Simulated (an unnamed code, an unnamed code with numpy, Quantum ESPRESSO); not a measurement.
# GeCl2 (invented, CdI2 type): band edges in two programs, part 4 of 4

Wanted: the same band-edge quantities of GeCl2 (invented, CdI2 type) from two programs at one cell.

Quantum ESPRESSO 7.5 and the unnamed code; DFT PBEsol, scalar-relativistic, plane waves, GBRV ultrasoft pseudopotentials (the session's first sound run).

So far. Step 6 (Deformation potentials, Quantum ESPRESSO): One per cent more volume, by uniform scaling, moves the gap of 2.34 eV by -19 meV. Step 7 (Zone-centre phonons and dielectric response, Quantum …): The three lowest modes stand at up to 24 cm⁻¹ in size, where pure translations would give zero.

## Step 8: Modes, infrared intensities and the static constant, Quantum ESPRESSO

The dynamical matrix is diagonalised with the sum rule, and the modes' dipoles give the ionic part of the static constant.

The input, dynmat.in:

```
&INPUT
  fildyn = 'g.dyn'
  asr    = 'simple'
  fileig = 'dynmat.eig'
  lperm  = .true.
/
```

The run is started by

```
dynmat.x -in dynmat.in > dynmat.out
```

Numbers of over 12 decimals in the logs are rounded to 6 here.

Output:

```text
[banner, memory and clock lines left out]
Program DYNMAT v.7.5

     Reading Dynamical Matrix from file g.dyn
     ...Force constants read
     ...epsilon and Z* read
     A direction for q was not specified:TO-LO splitting will be absent

     Polarizability (A^3 units)
     multiply by 0.459970 for Clausius-Mossotti correction
        26.880277   -0.000000    0.000000
         0.000000   26.880277    0.000000
         0.000000    0.000000   13.603569

     IR activities are in (D/A)^2/amu units

# mode   [cm-1]    [THz]      IR
    1     -0.00   -0.0000    0.0000
    2     -0.00   -0.0000    0.0000
    3     -0.00   -0.0000    0.0000
    4     53.17    1.5939   11.6396
    5     53.17    1.5939   11.6396
    6    159.42    4.7794    0.0000
    7    159.42    4.7794    0.0000
    8    197.65    5.9254    0.0000
    9    238.30    7.1442    1.2134

Electronic dielectric permittivity tensor (relative, adimensional)
         5.216343   -0.000000    0.000000
         0.000000    5.216343    0.000000
         0.000000    0.000000    3.133807

 ... with zone-center polar mode contributions
       114.837018   -0.000000    0.000000
        -0.000000  114.837018   -0.000000
         0.000000   -0.000000    3.702625

0     0.000000   0.000000   )
 (  0.000000   0.000000     0.000000   0.000000    -0.707107   0.000000   )
 ( -0.000000   0.000000    -0.000000   0.000000     0.707107   0.000000   )
     freq (    9) =       7.144179 [THz] =     238.304153 [cm-1]
 ( -0.000000   0.000000    -0.000000   0.000000    -0.568072   0.000000   )
 ( -0.000000   0.000000     0.000000   0.000000     0.581934   0.000000   )
 (  0.000000   0.000000     0.000000   0.000000     0.581934   0.000000   )
 **************************************************************************
```

Unit eigenvectors of the mass-weighted matrix after the sum rule; no LO-TO term. Modes at Γ, with each element's share of the kinetic energy:

```
mode  frequency (cm⁻¹)     symmetry  Ge %  Cl %
   1               0.0   E_u L_3' I    51    49
   2               0.0   E_u L_3' I    51    49
   3               0.0  A_2u L_2' I    51    49
   4              53.2   E_u L_3' I    49    51
   5              53.2   E_u L_3' I    49    51
   6             159.4    E_g L_3 R     0   100
   7             159.4    E_g L_3 R     0   100
   8             197.6   A_1g L_1 R     0   100
   9             238.3  A_2u L_2' I    49    51
```

Displacements in mode 4 (53.2 cm⁻¹), the largest set to 1:
```
Ge1  0.98 -0.32  0.00
Cl2 -1.00  0.33  0.00
Cl3 -1.00  0.33  0.00
```

Displacements in mode 8 (197.6 cm⁻¹), the largest set to 1:
```
Ge1  0.00  0.00  0.00
Cl2  0.00  0.00  1.00
Cl3  0.00  0.00 -1.00
```

Each mode apart, no LO-TO term. Infrared lines, with heights relative to the strongest:

```
position (cm⁻¹)  lines merged        label  IR intensity, relative
             53             2   E_u L_3' I                     100
            159             2    E_g L_3 R                     0.0
            198             1   A_1g L_1 R                     0.0
            238             1  A_2u L_2' I                     5.2
```

ε₀ (ions relaxed, fixed cell):

```
114.8   0.0   0.0
  0.0 114.8   0.0
  0.0   0.0   3.7
```

The highest mode in this list at Γ, 238.3 cm⁻¹, has its largest share on Cl (51 % of the kinetic energy). The strongest infrared line lies at 53 cm⁻¹ (E_u L_3' I), followed by 238 (A_2u L_2' I).

## Step 9: Bands over the whole zone, the unnamed code

This step: DFT PBEsol, scalar-relativistic, plane waves, PAW (unnamed code).

The input, input.yaml:

```yaml
crystal:
  lattice:
    - [3.8513536758, 0.0, 0.0]
    - [-1.9256768379, 3.3353701222, 0.0]
    - [0.0, 0.0, 6.236632778]
  atoms:
    - { symbol: Ge, position: [0.0, 0.0, 0.0] }
    - { symbol: Cl, position: [0.3333333333, 0.6666666667, 0.235286238] }
    - { symbol: Cl, position: [0.6666666667, 0.3333333333, 0.764713762] }
kpoints:
  mp_grid: { grid: [9, 9, 4] }
  band_path:
    path:
      - [[0.0, 0.0, 0.0], [0.5, 0.0, 0.0], [0.33333333, 0.33333333, 0.0], [0.0, 0.0, 0.0], [0.0, 0.0, 0.5], [0.5, 0.0, 0.5], [0.33333333, 0.33333333, 0.5], [0.0, 0.0, 0.5]]
      - [[0.5, 0.0, 0.5], [0.5, 0.0, 0.0]]
      - [[0.33333333, 0.33333333, 0.5], [0.33333333, 0.33333333, 0.0]]
    npoints: 8
hamiltonian:
  xc: pbesol
scf:
  occupations: { method: gaussian, width: 0.01 }
  n_extra_bands: 9
output:
  eigenvalues: true
  boltztrap: { nscf_kmesh: [18, 18, 8] }
checkpoint:
  read: start.run
  write: ck
  compress: false
  write_wavefunctions: false
  write_every: 100000
```

The run is started by

```
dft run input.yaml --threads 4 --pin off --max-ram 9216MiB --backend cpu --events-out ev --progress --plain --runs-dir out
```

Output:

```text
Warning: checkpoint.read: basis.xc_grid differs: saved 2, current 1 (points along each axis for each point of the dense box; where the key is left out runs that use forces, runs that use the stress, dielectric runs by a finite field, finite-displacement phonons, runs of phonons.displacement_patterns under a GGA or a meta-GGA, phonons by method: dfpt, dielectric runs by the response, runs on support functions, runs on [...]
[...]
--- Band table (eV; the first three rows and the last of 43) ---
  k-point 0: bands = [... 10 lower, 0.8591, 0.8591, 1.2133, 1.7865, 5.3495, 6.8077, 6.8077, 10.4482, ... 5 higher]
  k-point 1: bands = [... 10 lower, 0.7918, 0.8897, 0.8897, 2.2207, 5.2807, 6.7702, 6.7702, 10.7679, ... 5 higher]
  k-point 2: bands = [... 10 lower, 0.7771, 0.9094, 0.9094, 2.4846, 5.2084, 6.7335, 6.7335, 11.3661, ... 5 higher]
  k-point 42: bands = [... 10 lower, -0.7542, 0.9699, 0.9699, 2.8680, 7.1270, 7.1270, 7.8130, 11.7485, ... 5 higher]
[key lines of the parts left out:]
SCF converged after 3 iterations
Free energy (F): -6377.369174 eV
Fermi energy:    4.038168 eV
```

The job ended after 5.7 s (4 threads; peak memory 0.47 GiB; 22 s of CPU time).

This step gave:

```
free energy                         : -6377.3692 eV
energy per atom                     : -2125.7897 eV
gap on the ground-state mesh        : 2.340 eV
direct gap on the ground-state mesh : 2.724 eV
```

Electronic bands along the path, in eV, zero at the Fermi level of the run; v1 is the highest filled band, c1 the lowest empty one:

```
    point     v4     v3     v2     v1    c1    c2    c3    c4
        Γ  -3.18  -3.18  -2.83  -2.25  1.31  2.77  2.77  6.41
  halfway  -3.94  -3.01  -2.94  -1.42  2.02  3.08  3.22  6.21
        M  -4.28  -3.26  -3.10  -1.79  2.19  3.45  4.07  5.29
  halfway  -4.33  -3.42  -3.28  -1.53  2.84  3.48  3.99  5.78
        K  -4.63  -3.45  -3.45  -1.42  3.56  3.56  3.85  6.63
  halfway  -3.59  -3.48  -2.91  -1.33  2.65  2.69  3.44  6.43
        Γ  -3.18  -3.18  -2.83  -2.25  1.31  2.77  2.77  6.41
  halfway  -3.25  -3.15  -3.15  -1.82  1.24  2.73  2.73  6.73
        A  -3.26  -3.13  -3.13  -1.55  1.17  2.69  2.69  7.33
  halfway  -3.73  -3.38  -3.10  -1.47  2.18  3.26  3.29  6.23
        L  -3.93  -3.22  -3.20  -1.90  2.36  3.62  3.63  5.73
  halfway  -4.31  -3.18  -3.06  -1.47  2.79  3.30  3.67  6.40
        H  -4.79  -3.07  -3.07  -1.17  3.09  3.09  3.77  7.71
  halfway  -3.73  -3.27  -3.20  -1.36  2.51  3.07  3.45  6.40
        A  -3.26  -3.13  -3.13  -1.55  1.17  2.69  2.69  7.33
jump to L  -3.93  -3.22  -3.20  -1.90  2.36  3.62  3.63  5.73
  halfway  -4.13  -3.18  -3.16  -1.88  2.28  3.54  3.83  5.51
        M  -4.28  -3.26  -3.10  -1.79  2.19  3.45  4.07  5.29
jump to H  -4.79  -3.07  -3.07  -1.17  3.09  3.09  3.77  7.71
  halfway  -4.71  -3.25  -3.25  -1.29  3.32  3.32  3.82  6.97
        K  -4.63  -3.45  -3.45  -1.42  3.56  3.56  3.85  6.63
```

The electronic bands as a text plot (rows in eV, shown from -5.7 to 5.3 only):

```
    5.1 |       +                                           +
    4.6 |
    4.1 |      +++++                                       ++
    3.7 |    ++ +++++++++              ++++++++++++      ++++++++
    3.2 |  +++++   ++  + +++         +++    ++++++++++       +++
    2.8 |+++      +     +++ ++++++++++      ++   ++  ++++
    2.3 |    +++++         ++         ++++++       +++   ++++
    1.8 | +++               +       ++                +
    1.4 |+                   +++++++                   ++
    0.9 |
    0.5 |
    0.0 |
   -0.4 |
   -0.9 |
   -1.4 |  ***     *********      *****      ************    ****
   -1.8 |**   *****         **  **     ******            ****
   -2.3 |                     **
   -2.7 |****            ******
   -3.2 |************ ***  *************************************
   -3.7 |***       ******** **    ******           ******       *
   -4.1 | * *******    *    *        * ******    **  **  ****
   -4.6 |  *    *******  ***          *     ***** ****      *****
   -5.0 |   **     ******              *     ** *****         ***
   -5.5 |     ******                    **********       *****
         Γ      M    K        Γ   A       L    H       A|L M|H  K
```

The path shows an indirect gap of 2.34 eV (valence top at H, conduction bottom at A). The least direct gap is 2.72 eV.

## Step 10: Effective masses, the unnamed code

input.yaml, the sections that differ from step 9:

```yaml
kpoints:
  mp_grid: { grid: [9, 9, 4] }
output:
  eigenvalues: true
  eigenstates:
    kpoints:
      - [0.0, 0.0, -0.5]
      - [0.004903696, -0.002451848, -0.5]
      - [0.0, 0.004246725, -0.5]
      - [0.0, 0.0, -0.492059273]
      - [0.003467437, 0.00126917, -0.5]
      - [0.003467437, -0.004736606, -0.5]
      - [0.003467437, -0.001733718, -0.494385058]
      - [0.003467437, -0.001733718, -0.505614942]
      [... 151 more points cut here ...]
# crystal, hamiltonian, scf, checkpoint: as in step 9
```

Output:

```text
[...]
Crystal: 3 atoms, lattice volume = 80.114 Å³
Basis set: ecut = 420 eV, 1557 PW (Γ)
Bands: 23, of which v1, the nominal top of the filled ones, is band 14 counted from 1 (13 counted from 0)
Symmetry: 12 space group operations
[...]
k-points: 43 of 324
[...]
--- Band table (eV; the first three rows and the last of 43) ---
  k-point 0: bands = [... 10 lower, 0.8591, 0.8591, 1.2133, 1.7865, 5.3495, 6.8077, 6.8077, 10.4482, ... 5 higher]
  k-point 1: bands = [... 10 lower, 0.7918, 0.8897, 0.8897, 2.2207, 5.2807, 6.7702, 6.7702, 10.7679, ... 5 higher]
  k-point 2: bands = [... 10 lower, 0.7771, 0.9094, 0.9094, 2.4846, 5.2084, 6.7335, 6.7335, 11.3661, ... 5 higher]
  k-point 42: bands = [... 10 lower, -0.7542, 0.9699, 0.9699, 2.8680, 7.1270, 7.1270, 7.8130, 11.7485, ... 5 higher]
[key lines of the parts left out:]
SCF converged after 3 iterations
Free energy (F): -6377.369174 eV
Fermi energy:    4.038168 eV
```

The job ended after 3.5 s (4 threads; peak memory 0.4 GiB; 13 s of CPU time).

This step gave:

```
gap : 2.340 eV
```

Principal masses from central differences at 0.008 and 0.03 1/Å; none where several bands meet, where no mass tensor could be fitted or where the gap at the point is too small for a parabola; further search points (duplicates, points on the flank of a listed extremum, points without a mass tensor) are left out. Band extrema:

```
      band  point      k1      k2    k3  valleys in the zone  degeneracy  E - E_VBM (eV)  direct gap there (eV)  m1 (m_e)  m2 (m_e)  m3 (m_e)  DOS mass of one valley (m_e)  conductivity mass (m_e)  non-parabolicity (1/eV)
conduction      A       0       0  -0.5                    1           1            2.34                  2.724     0.347     0.347      2.63                         0.682                    0.488                        -
   valence      H  0.3333  0.3333  -0.5                    2           1               0                  4.259      1.22      1.22      1.64                          1.34                     1.33                        -
```

Cartesian directions of the cell. Directional masses, by row:

```
      band  point  branch from the edge  offset from the edge (eV)  m along 100 (m_e)  m along 010 (m_e)  m along 001 (m_e)  m along 110 (m_e)  m along 101 (m_e)  m along 011 (m_e)  m along 111 (m_e)
conduction      A                     1                          0              0.347              0.347               2.65              0.347              0.612              0.613              0.488
   valence      H                     1                          0               1.22               1.22               1.63               1.22                1.4                1.4               1.33
```

The refined gap is 2.340 eV, within a few meV of the value on the ground-state mesh.

## Step 11: Transport from the interpolated bands, the unnamed code

This step: DFT PBEsol, scalar-relativistic, plane waves, PAW (unnamed code with numpy post-processing).

Numbers from this step:

- hole density-of-states mass at 300 K: 2.47 m_e, all valleys
- electron density-of-states mass at 300 K: 0.726 m_e, all valleys; rough where light
- gap used: 2.340 eV

Mean of the diagonal. Table of Seebeck coefficient by n-type doping:

```
n-type doping (cm^-3)  300 K (μV/K)  600 K (μV/K)  900 K (μV/K)
               1.0e17          -647          -737          -784
               1.0e18          -449          -538          -586
               3.0e18          -356          -444          -491
               1.0e19          -256          -341          -388
               3.0e19          -171          -250          -294
               1.0e20         -93.8          -155          -195
               3.0e20         -40.3         -78.9          -112
               1.0e21         -13.9         -32.5         -64.4
```

Mean of the diagonal. Seebeck coefficient against p-type doping:

```
p-type doping (cm^-3)  300 K (μV/K)  600 K (μV/K)  900 K (μV/K)
               1.0e17           825           983          1039
               1.0e18           627           785           840
               3.0e18           532           690           746
               1.0e19           430           587           642
               3.0e19           338           493           548
               1.0e20           245           392           444
               3.0e20           176           304           351
               1.0e21           136           216           252
```

Settings: bands on 18×18×8 points, 1514 star functions (5 a point), sums on 90×90×50; no shift of the gap.

The thermal density-of-states mass of electrons, 0.73 mₑ, agrees with 0.68 mₑ from the curvature and the valley count.

## Step 12: Deformation potentials, the unnamed code

This step gave:

* conduction volume potential: -1.622 eV, from the deepest semicore band
* valence volume potential: 0.243 eV, from the deepest semicore band
* longitudinal constants: 42.2, 42.2, 4.4 GPa, along x, y and z of the run's Cartesian frame, ions relaxed
* effective acoustic potentials: 1.92, 1.06 eV, electrons and holes, as the scattering model takes them: the volume part, with a shear part where a uniaxial potential or b and d were obtained; below cubic symmetry the r.m.s. over the strain directions that were run, each counted once
* bulk modulus: 4.2 GPa
* volume deformation potential of the gap: -1.865 eV, dE_gap/dlnV
* pressure coefficient of the gap: -261.1 meV/GPa

Central differences at +-0.005; hydro per unit volume strain; mean over a degenerate set; potential at the nuclei: smooth potential under a Gaussian of 0.2 Å, mean over atoms; neither reference gives absolute potentials. Deformation, by row:

```
strain        band  point  kx (Å⁻¹)  ky (Å⁻¹)  kz (Å⁻¹)  dE/d(strain), from the electrostatic potential at the nuclei (eV)  the same from the deepest semicore band (eV)  lowest branch less the mean (eV)  highest branch less the mean (eV)
 hydro  conduction      A         0         0    -0.504                                                             -2.674                                        -1.622                                 -                                  -
 hydro     valence      H    -1.088         0    -0.504                                                             -0.809                                         0.243                                 -                                  -
    xx  conduction      A         0         0    -0.504                                                             -4.159                                         -2.68                                 -                                  -
    xx     valence      H    -1.088         0    -0.504                                                             -0.525                                         0.953                                 -                                  -
    zz  conduction      A         0         0    -0.504                                                              0.258                                         0.395                                 -                                  -
    zz     valence      H    -1.088         0    -0.504                                                             -1.285                                        -1.148                                 -                                  -
```

One per cent more volume, by uniform scaling, moves the gap of 2.34 eV by -19 meV.

## Step 13: Zone-centre phonons and dielectric response, the unnamed code

Phonons follow from the second derivative of the energy, found here by linear response.

This step: DFT PBEsol, scalar-relativistic, plane waves, PAW (unnamed code).

input.yaml, the sections that differ from step 10:

```yaml
scf:
  occupations: { method: fixed }
output:
  eigenvalues: true
phonons:
  method: dfpt
  dielectric: true
  rigid_motions: translations
# crystal, kpoints, hamiltonian: as in step 10
# checkpoint: removed
```

Output:

```text
[...]
Crystal: 3 atoms, lattice volume = 80.114 Å³
Basis set: ecut = 420 eV, 1557 PW (Γ), exchange–correlation on 54×54×90 points (8 copies of the dense FFT grid, shifted against one another)
Bands: 18, of which v1, the nominal top of the filled ones, is band 14 counted from 1 (13 counted from 0)
Symmetry: 12 space group operations
k-points: 95 of 324 (irreducible under 2 space group operations, time reversal used)
[...]
optical modes at Γ + LO–TO along q̂ = [1.0000, 0.0000, 0.0000]:
      ω (cm⁻¹)  modes    IR ((D/Å)²/amu)
[...]
optical modes at Γ + LO–TO along q̂ = [0.0000, 1.0000, 0.0000]:
      ω (cm⁻¹)  modes    IR ((D/Å)²/amu)
[...]
optical modes at Γ + LO–TO along q̂ = [0.0000, 0.0000, 1.0000]:
      ω (cm⁻¹)  modes    IR ((D/Å)²/amu)
         51.87      2            23.2017
        159.32      2             0.0000
        197.58      1             0.0000
        258.74      1             1.2037
[key lines of the parts left out:]
SCF converged after 9 iterations
Free energy (F): -6377.369146 eV
Fermi energy:    2.867958 eV
```

It took 37 s on 4 threads; peak memory 0.8 GiB.

This step gave:

- free energy: -6377.3691 eV
- VBM k: 0.3333, 0.3333, -0.5
- CBM k: 0, 0, -0.5
- point group: -3m

ε∞:

```
5.21 0.00 0.00
0.00 5.21 0.00
0.00 0.00 3.13
```

ε₀ (ions relaxed, fixed cell):

```
120.0   0.0   0.0
  0.0 120.0   0.0
  0.0   0.0   3.7
```

Born charge (rows field, columns displacement) (e), principal values of the symmetric part by kind of site:

```
atom  atoms with these values    low  middle   high   mean
 Ge1                        1   1.37    4.25   4.25   3.29
 Cl2                        2  -2.12   -2.12  -0.68  -1.64
```

In full for Cl2:

```
-2.12  0.00  0.00
 0.00 -2.12  0.00
 0.00  0.00 -0.68
```

The ions raise the dielectric constant from 4.52 to 81.2, as means over the axes. At Γ itself the modes leave out the LO-TO term; with it the longitudinal polar modes lie above their transverse partners.

## Step 14: Summary of results

| Property | Result |
| --- | --- |
| gap | 2.34 (Quantum ESPRESSO), 2.34 (unnamed code) eV |
| electron conductivity mass | 0.486 (Quantum ESPRESSO), 0.488 (unnamed code) mₑ |
| Seebeck, n-type 1e19 cm⁻³, 300 K | -256 (Quantum ESPRESSO), -256 (unnamed code) µV/K |
| Seebeck, p-type 1e19 cm⁻³, 300 K | 430 (Quantum ESPRESSO), 430 (unnamed code) µV/K |
| volume deformation potential of the gap | -1.86 (Quantum ESPRESSO), -1.86 (unnamed code) eV |
| pressure coefficient of the gap | -262 (Quantum ESPRESSO), -261 (unnamed code) meV/GPa |
| bulk modulus | 4.1 (Quantum ESPRESSO), 4.2 (unnamed code) GPa |
| ε∞ | 4.52 (Quantum ESPRESSO), 4.52 (unnamed code) |
| static dielectric constant | 77.8 (Quantum ESPRESSO), 81.2 (unnamed code) |

What this shows: The gaps differ by 2 meV. Among the quantities of the table that exceed 0.2 in their units, and the masses, the largest relative difference is in the static dielectric constant (4 %), and the median over these 9 is 0.0 %. The programs use different potentials, which explains part of the differences. Potentials of a single edge depend on each program's reference level, so only differences of edges are ranked here. The runs shown took, of CPU time, 3 min in the unnamed code, on shared hosts. The structure was relaxed in Quantum ESPRESSO beforehand. The strained runs behind the potentials are not shown. Semilocal functionals usually give gaps that are too small, and light masses that are too light along with them. Spin–orbit coupling is left out, which can shift and split bands of the heavier elements. The structure was built on a prototype and is not known to exist; its stability against other structures was not tested. Below cubic symmetry pressure strains the axes unequally, so the pressure coefficient is built from the potentials along the axes and differs from −a/B.

[Launcher and loader lines and one remark on files are left out of these logs.]

[Logs are printed without paths, hosts, clocks, repeated set-up lines and the standing remarks that a program may print on its own settings, such as how far it seeks lower states.]

[Hosts, paths, dates, database ids (printed as entryN), source tags and the programs' standing remarks are cut or masked in the printed files.]
